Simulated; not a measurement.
**Barriers and T(E) in Si/Ca**

Wanted: barrier heights, local density of states and T(E) for Si/Ca. The semiconductor is Si diamond(111), undoped, with its far face capped by hydrogen, and the metal is Ca fcc(111), in direct contact. After relaxation the nearest pair at the metal is Ca–Si at 2.97 Å, along the normal. The common net has a side of 3.868 Å, which strains the semiconductor by +0.0 % and the metal by -0.9 %, against typed lattice constants near PBE's. The first steps treat the bulk crystals alone.

Main program and level: unnamed code; PBE DFT, plane waves, PAW files, in the first sound run; inputs show where later runs differ.

## (1) The starting structure

Symmetry: Fd-3m, No. 227, cubic system. Conventional cell: a = 5.470 Å, b = 5.470 Å, c = 5.470 Å, α = 90.00°, β = 90.00°, γ = 90.00°. Nearest to Si lie 4 Si at 2.37 Å.

## (2) The strained electrode, 6 atoms, electrode Si diamond(111)

The electrode is held to the junction's net and relaxed along the normal; its spacing is used for the ideal lead layers.

input.yaml reads:

```yaml
crystal:
  lattice:
    - [3.868, 0.0, 0.0]
    - [-1.934, 3.3497862618, 0.0]
    - [0.0, 0.0, 9.474102032]
  atoms:
    - { symbol: Si, position: [0.0, 0.0, 0.0] }
    - { symbol: Si, position: [0.0, 0.0, 0.25] }
    - { symbol: Si, position: [0.3333333333, 0.6666666667, 0.3333333333] }
    - { symbol: Si, position: [0.3333333333, 0.6666666667, 0.5833333333] }
    - { symbol: Si, position: [0.6666666667, 0.3333333333, 0.6666666667] }
    - { symbol: Si, position: [0.6666666667, 0.3333333333, 0.9166666667] }
kpoints:
  mp_grid: { grid: [12, 12, 3] }
scf:
  occupations: { method: fermi_dirac, width: 0.1 }
  max_iter: 150
hamiltonian:
  xc: pbe
relax:
  f_tol: 0.01
  max_steps: 40
  cell: { fix: [a, b, angles] }
```

Launch:

```
$ dft run input.yaml --threads 4 --pin off --max-ram 10240MiB --backend cpu --events-out ev --progress --plain --runs-dir out
```

Numbers of over 12 decimals in the logs are rounded to 6 here.

Log:

```text
Engine: dft, aarch64-unknown-linux-gnu
Pseudopotentials: kind: paw
Pseudopotential: Si, paw, valence charge 4, recommended cutoff 420 eV (normal), Si.paw
Functional definition: PBE
  parameter kappa = 0.804
  parameter beta = 0.066725
  exchange = pbe_x(kappa = kappa, mu = beta*pi^2/3)
  correlation = pbe_c(beta = beta)
Crystal: 6 atoms, lattice volume = 122.756 Å³
Basis set: ecut = 420 eV, 2431 PW (Γ), exchange–correlation on 54×54×128 points (8 copies of the dense FFT grid, shifted against one another)
Bands: 18, of which v1, the nominal top of the filled ones, is band 12 counted from 1 (11 counted from 0)
Symmetry: 36 space group operations
Space group: R-3m (ITA 166), of the structure as read, at distance tolerance 5.0e-5 Å
k-points: 50 of 432
Non-local potential: Si, projectors of the file, l = 0: 2, l = 1: 2, l = 2: 2
PAW form: soft (Blöchl's): semilocal exchange-correlation on the pseudo side does not see the compensation charge
PAW one-centre angular grid: Si, 110 points (default); XC on 64 Gauss nodes
Initial density: superposition of atomic densities (neutral atoms: chi_scale 0, normalization atom), corrected by the library's trained network
Initial wavefunctions: pseudopotential atomic-orbital guess
Functional: x = pbe(κ = 0.804, μ = 0.219515), c = pbe(β = 0.066725)
SCF iter   1: F=—  HF=-3814.860064 eV  |F-HF|=—  |Δ(HF+E_count)|=         —  Δρ=1.29e-3  dr2=1.36e-3  ethr=1.77e-3  ⟨swp⟩=6.6  Hψ=5602  notcnv=0
preconditioner: auto → Resta (q_TF=auto, 2.079 Å⁻¹)  ε∞=5.4  [insulator: Δε(μ)=0.737 eV  Ē_g=7.830 eV  σ=0.100 eV  W_gap=0.95  n_scr=24 (ndim 8)  ℏωp=16.4 eV  f_vac=0.000  D(μ)=0.04/eV (n_scr^D=0)  ε∞_Penn≈5.4]
SCF iter   2: F=—  HF=-3814.861012 eV  |F-HF|=—  |Δ(HF+E_count)|=   9.48e-4  Δρ=6.96e-4  dr2=4.14e-4  ethr=5.68e-6  ⟨swp⟩=2.3  Hψ=1814  notcnv=0
SCF iter   3: F=—  HF=-3814.861168 eV  |F-HF|=—  |Δ(HF+E_count)|=   1.56e-4  Δρ=8.37e-5  dr2=1.12e-5  ethr=1.73e-6  ⟨swp⟩=2.0  Hψ=1500  notcnv=0
SCF iter   4: F=—  HF=-3814.861179 eV  |F-HF|=—  |Δ(HF+E_count)|=   1.07e-5  Δρ=2.15e-5  dr2=9.43e-7  ethr=4.66e-8  ⟨swp⟩=2.0  Hψ=1500  notcnv=0
iter 5 did not close the SCF: its close was put off for the readings that it lacked (scf_convergence_deferred on its scf_iter line)
SCF iter   5: F=-3814.861179 eV  HF=-3814.861179 eV  |F-HF|=2.62e-8  |Δ(HF+E_count)|=   9.27e-7  Δρ=4.84e-6  dr2=1.59e-8  ethr=3.93e-9  ⟨swp⟩=2.0  Hψ=1496  notcnv=0
SCF iter   6: F=-3814.861179 eV  HF=-3814.861179 eV  |F-HF|=8.73e-11  |Δ(HF+E_count)|=   3.07e-8  Δρ=1.61e-6  dr2=2.12e-9  ethr=6.62e-11  ⟨swp⟩=2.1  Hψ=3020  notcnv=0
SCF 1 converged in 6 iterations: F = -3814.861179 eV  dr2 = 2.12e-9
  greatest PAW one-centre occupation: 0.633 electrons in one spin orbital (limit 2), on the Si atom at site 5 (counted from 0), in its partial waves of l = 0
relax step   1: F+E_penalty+E_count = -3814.86117947 eV  Δ(F+E_penalty+E_count) = +0.000e0 eV  max|allowed force component| = 7.205e-4 eV/Å  Δτ_max = 0.0000 Å  P = +0.003 GPa  Ω = 122.756 Å³  fix = [a, b, alpha, beta, gamma]  reactions: a +0.005, b +0.005 GPa  (6 SCF iters, dr2 threshold 1.00e-7 eV, accepted)
Initial density: handed on by an earlier stage of this run
Initial wavefunctions: pseudopotential atomic-orbital guess (no wavefunctions were taken with the density)
iter 1 solved again at ethr=5.58e-8 eV; its pass at ethr=3.10e-3 eV (dr2=1.34e-5 eV) is discarded
SCF iter   1: F=—  HF=-3814.861177 eV  |F-HF|=—  |Δ(HF+E_count)|=         —  Δρ=1.44e-6  dr2=1.24e-9  ethr=5.58e-8  ⟨swp⟩=3.2  Hψ=8277  notcnv=0
eigensolver tolerance schedule: the retry pair's looser diagonalisation over-reported the residual by 10807.10 of it (diagonalisation noise at 0.24 of the residual, at the tolerance the schedule requests for it); recorded, not acted on — ethr = c·dr2/N_el stays at c = 1.0e-1
preconditioner: auto → Resta (q_TF=auto, 2.079 Å⁻¹)  ε∞=5.4  [insulator: Δε(μ)=0.739 eV  Ē_g=7.831 eV  σ=0.100 eV  W_gap=0.95  n_scr=24 (ndim 8)  ℏωp=16.4 eV  f_vac=0.000  D(μ)=0.04/eV (n_scr^D=0)  ε∞_Penn≈5.4]
SCF iter   2: F=—  HF=-3814.861179 eV  |F-HF|=—  |Δ(HF+E_count)|=   2.01e-6  Δρ=1.12e-6  dr2=1.09e-9  ethr=5.16e-12  ⟨swp⟩=3.2  Hψ=2074  notcnv=0
SCF iter   3: F=—  HF=-3814.861179 eV  |F-HF|=—  |Δ(HF+E_count)|=  1.04e-10  Δρ=4.08e-7  dr2=1.47e-10  ethr=4.54e-12  ⟨swp⟩=2.0  Hψ=1247  notcnv=0
SCF iter   4: F=-3814.861179 eV  HF=-3814.861179 eV  |F-HF|=4.55e-13  |Δ(HF+E_count)|=  3.73e-11  Δρ=1.72e-8  dr2=1.75e-13  ethr=1.00e-12  ⟨swp⟩=4.0  Hψ=2906  notcnv=0
SCF 2 converged in 4 iterations: F = -3814.861179 eV  dr2 = 1.75e-13
relax step   2: F+E_penalty+E_count = -3814.86117947 eV  Δ(F+E_penalty+E_count) = -2.879e-10 eV  max|allowed force component| = 7.204e-4 eV/Å  Δτ_max = 0.0000 Å  P = +0.003 GPa  Ω = 122.756 Å³  fix = [a, b, alpha, beta, gamma]  reactions: a +0.005, b +0.005 GPa  stress off target by 1.20e-3 GPa on what of the cell is left free  SCF on the basis re-selected at this cell (its energy is not comparable with the rows above)  (4 SCF iters)
basis re-selected at this cell: Δ(F+E_penalty+E_count) = -2.879e-10 eV, ΔP = +0.000 GPa vs the last step (what re-selecting the basis moved, of the pressure what is left beyond the Pulay correction that the steps carried, after the strain that the cell walked since its last selection, with what the two solves' SCF thresholds leave and, on support functions, any second-order correction that the steps lacked; it is no  [...]
SCF converged after 4 iterations
Free energy (F): -3814.861179 eV
Harris-Foulkes:  -3814.861179 eV  (|F-HF|=4.55e-13)
Internal energy: -3814.858964 eV  (E = F + TS)
E sigma→0 (E₀):  -3814.860071 eV
Entropy (-TS):   -0.002216 eV (-0.369 meV/atom)
Fermi energy:    6.322458 eV
--- Per-component energies (eV) ---
  E_band       = 24.043848
  E_kinetic    = 240.400167
  E_local      = -168.417913  (includes V_loc(G=0)·N_el)
  E_nonlocal   = 155.251767
  E_hartree    = 45.515315
  E_xc         = -330.364243
  E_vxc        = -279.456073  (∫ρ·V_xc dr)
  E_paw        = -3076.584018  (= ΣΔE_a)
  E_vpaw       = -14.764767  (= ΣTr[D̂ρ^β])
  E_aug_tail   = 0.000038  (compensation charges beyond the density's cutoff)
  E_ewald      = -680.660077
  E_smearing   = -0.002216  (= −TS)
  E_closure    = 0.000000  (closes the sum)
  Σ components = -3814.861179   (vs F -3814.861179, Δ=0.00e0)
--- Forces (eV/Å), atoms counted from 1 ---
  atom   1  Si    -0.00000000     0.00000000    -0.00072036
  atom   2  Si    -0.00000000    -0.00000000     0.00072036
  atom   3  Si    -0.00000000     0.00000000    -0.00072036
  atom   4  Si    -0.00000000    -0.00000000     0.00072036
  atom   5  Si     0.00000000     0.00000000    -0.00072036
  atom   6  Si     0.00000000    -0.00000000     0.00072036
  max |Σ_I F_I| component: 4.32e-17 eV/Å
--- Stress (GPa, compression-positive) ---
        0.004993      -0.000000       0.000000
       -0.000000       0.004993      -0.000000
        0.000000       0.000000      -0.001198
  P = ⅓ Tr σ = 0.0029 GPa (0.029 kbar)
--- Relaxed structure (1 steps of the walk, 1 accepted, 1 SCFs on fresh bases) ---
  F+E_penalty+E_count = -3814.86117947 eV   max|allowed force component| = 7.204e-4 eV/Å   (the final SCF, on the basis selected at the relaxed cell)
  cell:  # Å, volume = 122.7557 Å³
    - [3.868000, 0.0, 0.0]
    - [-1.934000, 3.349786, 0.0]
    - [0.0, 0.0, 9.474102032]
  atoms:
    - { symbol: Si, position: [0.0, 0.0, 0.0] }
    - { symbol: Si, position: [0.0, 0.0, 0.250000] }
    - { symbol: Si, position: [0.333333, 0.666667, 0.333333] }
    - { symbol: Si, position: [0.333333, 0.666667, 0.583333] }
    - { symbol: Si, position: [0.666667, 0.333333, 0.666667] }
    - { symbol: Si, position: [0.666667, 0.333333, 0.916667] }
```

It took 3.3 s on 4 threads of Arm Neoverse V1, shared host; peak memory 0.45 GiB.

Little changed from the start: no atom moved by 0.005 Å and no cell edge by 0.1 %.

This step gave:

```
free energy  : -3814.8612 eV
Fermi energy : 6.322 eV
pressure     : 0.002930 GPa
```

## (3) Layer spacing of the electrode, 3 atoms, electrode Ca fcc(111)

System of this step: Ca. It takes space group R-3m (No. 166, trigonal). Conventional cell: a = 3.868 Å, b = 3.868 Å, c = 9.621 Å, α = 90.00°, β = 90.00°, γ = 120.00°. Nearest to Ca lie 12 Ca at 3.87 to 3.91 Å.

The electrode is held to the junction's net and relaxed along the normal; its spacing is used for the ideal lead layers.

input.yaml, the sections that differ from step 2:

```yaml
crystal:
  lattice:
    - [3.868, 0.0, 0.0]
    - [-1.934, 3.3497862618, 0.0]
    - [0.0, 0.0, 9.6213263507]
  atoms:
    - { symbol: Ca, position: [0.0, 0.0, 0.0] }
    - { symbol: Ca, position: [0.3333333333, 0.6666666667, 0.3333333333] }
    - { symbol: Ca, position: [0.6666666667, 0.3333333333, 0.6666666667] }
# kpoints, scf, hamiltonian, relax: as in step 2
```

Log:

```text
[...]
Crystal: 3 atoms, lattice volume = 124.663 Å³
Basis set: ecut = 420 eV, 2493 PW (Γ), exchange–correlation on 54×54×144 points (8 copies of the dense FFT grid, shifted against one another)
Bands: 19, of which v1, the nominal top of the filled ones, is band 15 counted from 1 (14 counted from 0)
Symmetry: 36 space group operations
[...]
k-points: 50 of 432
[...]
SCF iter   1: F=—  HF=-5450.639097 eV  |F-HF|=—  |Δ(HF+E_count)|=         —  Δρ=7.35e-4  dr2=6.05e-4  ethr=1.77e-3  ⟨swp⟩=8.3  Hψ=11268  notcnv=0
automatic band count: the SCF goes on with 23 bands, as 19 were too few: the levels above may hold too much charge
[...]
SCF iter   2: F=—  HF=-5450.640375 eV  |F-HF|=—  |Δ(HF+E_count)|=   1.28e-3  Δρ=3.99e-4  dr2=1.55e-4  ethr=2.02e-6  ⟨swp⟩=2.5  Hψ=2380  notcnv=0
[...]
SCF iter   6: F=-5450.640594 eV  HF=-5450.640594 eV  |F-HF|=2.03e-10  |Δ(HF+E_count)|=   3.45e-9  Δρ=2.59e-6  dr2=1.42e-8  ethr=3.33e-10  ⟨swp⟩=4.0  Hψ=3063  notcnv=0
SCF 1 converged in 6 iterations: F = -5450.640594 eV  dr2 = 1.42e-8
[...]
relax step   1: F+E_penalty+E_count = -5450.64059404 eV  Δ(F+E_penalty+E_count) = +0.000e0 eV  max|allowed force component| = 1.152e-26 eV/Å  Δτ_max = 0.0000 Å  P = +0.269 GPa  Ω = 124.663 Å³  fix = [a, b, alpha, beta, gamma]  reactions: a +0.495, b +0.495 GPa  (6 SCF iters, dr2 threshold 1.00e-7 eV, accepted)
Crystal: 3 atoms, lattice volume = 124.388 Å³
Basis set: ecut = 420 eV, 2481 PW (Γ), exchange–correlation on 54×54×144 points (8 copies of the dense FFT grid, shifted against one another)
Bands: 23, of which v1, the nominal top of the filled ones, is band 15 counted from 1 (14 counted from 0)
[...]
SCF iter   3: F=-5450.640847 eV  HF=-5450.640847 eV  |F-HF|=1.92e-9  |Δ(HF+E_count)|=   3.65e-7  Δρ=4.76e-6  dr2=4.52e-8  ethr=2.81e-10  ⟨swp⟩=2.6  Hψ=3958  notcnv=0
SCF 2 converged in 3 iterations: F = -5450.640847 eV  dr2 = 4.52e-8
relax step   2: F+E_penalty+E_count = -5450.64084682 eV  Δ(F+E_penalty+E_count) = -2.528e-4 eV  max|allowed force component| = 1.359e-26 eV/Å  Δτ_max = 0.0000 Å  P = +0.309 GPa  Ω = 124.388 Å³  energy of the carried Pulay correction = +1.088e-5 eV  fix = [a, b, alpha, beta, gamma]  reactions: a +0.512, b +0.512 GPa  (3 SCF iters, dr2 threshold 8.43e-8 eV, accepted)
Crystal: 3 atoms, lattice volume = 124.074 Å³
[...]
SCF iter   4: F=-5450.640954 eV  HF=-5450.640954 eV  |F-HF|=4.66e-10  |Δ(HF+E_count)|=   2.28e-9  Δρ=1.37e-6  dr2=3.19e-9  ethr=7.99e-11  ⟨swp⟩=3.9  Hψ=3000  notcnv=0
SCF 3 converged in 4 iterations: F = -5450.640954 eV  dr2 = 3.19e-9
relax step   3: F+E_penalty+E_count = -5450.64095424 eV  Δ(F+E_penalty+E_count) = -1.074e-4 eV  max|allowed force component| = 1.011e-26 eV/Å  Δτ_max = 0.0000 Å  P = +0.354 GPa  Ω = 124.074 Å³  energy of the carried Pulay correction = +2.335e-5 eV  fix = [a, b, alpha, beta, gamma]  reactions: a +0.531, b +0.531 GPa  (4 SCF iters, dr2 threshold 2.40e-8 eV, accepted)
[...]
SCF iter   5: F=-5450.640932 eV  HF=-5450.640932 eV  |F-HF|=1.82e-12  |Δ(HF+E_count)|=  3.64e-12  Δρ=2.89e-8  dr2=9.89e-13  ethr=1.00e-12  ⟨swp⟩=5.1  Hψ=3893  notcnv=0
SCF 4 converged in 5 iterations: F = -5450.640932 eV  dr2 = 9.89e-13
relax step   4: F+E_penalty+E_count = -5450.64093152 eV  Δ(F+E_penalty+E_count) = +2.271e-5 eV  max|allowed force component| = 1.673e-29 eV/Å  Δτ_max = 0.0000 Å  P = +0.354 GPa  Ω = 124.074 Å³  fix = [a, b, alpha, beta, gamma]  reactions: a +0.531, b +0.531 GPa  stress off target by 1.37e-3 GPa on what of the cell is left free  SCF on the basis re-selected at this cell (its energy is not comparable with the rows above)  (5 SCF iters)
basis re-selected at this cell: Δ(F+E_penalty+E_count) = +2.271e-5 eV, ΔP = -0.000 GPa vs the last step (what re-selecting the basis moved, of the pressure what is left beyond the Pulay correction that the steps carried, after the strain that the cell walked since its last selection, with what the two solves' SCF thresholds leave and, on support functions, any second-order correction that the steps lacked; it is no m [...]
SCF converged after 5 iterations
Free energy (F): -5450.640932 eV
[...]
Internal energy: -5450.521761 eV  (E = F + TS)
E sigma→0 (E₀):  -5450.581346 eV
Entropy (-TS):   -0.119171 eV (-39.724 meV/atom)
Fermi energy:    5.092611 eV
[...]
--- Stress (GPa, compression-positive) ---
        0.530914      -0.000000      -0.000000
       -0.000000       0.530914      -0.000000
       -0.000000      -0.000000       0.001369
  P = ⅓ Tr σ = 0.3544 GPa (3.544 kbar)
--- Relaxed structure (3 steps of the walk, 3 accepted, 1 SCFs on fresh bases) ---
[...]
cell:  # Å, volume = 124.0740 Å³
    - [3.868000, 0, 0]
    - [-1.934000, 3.349786, 0]
    - [0, 0, 9.575845]
  atoms:
    - { symbol: Ca, position: [0, 0, 0] }
    - { symbol: Ca, position: [0.333333, 0.666667, 0.333333] }
    - { symbol: Ca, position: [0.666667, 0.333333, 0.666667] }
```

Run time: 5.9 s. Hardware: 4 threads; peak memory 0.46 GiB; 23 s of CPU time.

The steps of the relaxation:

| step | energy less that of the first step (eV) | largest force component (eV/Å) | pressure (GPa) | volume (Å³) |
| --- | --- | --- | --- | --- |
| 1 | 0.0000 | 0.0000 | 0.27 | 124.66 |
| 2 | -0.0003 | 0.0000 | 0.31 | 124.39 |
| 3 | -0.0004 | 0.0000 | 0.35 | 124.07 |
| 4* | -0.0003 | 0.0000 | 0.35 | 124.07 |

Relaxation steps marked * repeat the geometry before them on a plane-wave basis chosen anew for their cell, so energy and pressure can jump there.

The run keeps the 36 symmetry operations that it works with, so distortions that break them were not tested.

| conventional cell, symmetrised | before | after | change |
| --- | --- | --- | --- |
| a (Å) | 3.868 | 3.868 | -0.0 % |
| b (Å) | 3.868 | 3.868 | -0.0 % |
| c (Å) | 9.621 | 9.576 | -0.5 % |
| volume (Å³/atom) | 41.55 | 41.36 | -0.5 % |

Final coordinates:

```
Ca
1.0
     3.86800    0.00000    0.00000
    -1.93400    3.34979    0.00000
     0.00000    0.00000    9.57585
Ca
3
Cartesian
  0.0000 0.0000 0.0000
  0.0000 2.2332 3.1919
  1.9340 1.1166 6.3839
```

This step gave:

```
free energy  : -5450.6409 eV
Fermi energy : 5.093 eV
pressure     : 0.3544 GPa
```

The cell shrank by 0.5 % in volume.

(Part 1 of 4 ends here.)

[Logs are printed without paths, hosts, clocks, repeated set-up lines and the standing remarks that a program may print on its own settings, such as how far it seeks lower states.]

[Hosts, paths, dates, database ids (printed as entryN), source tags and the programs' standing remarks are cut or masked in the printed files.]
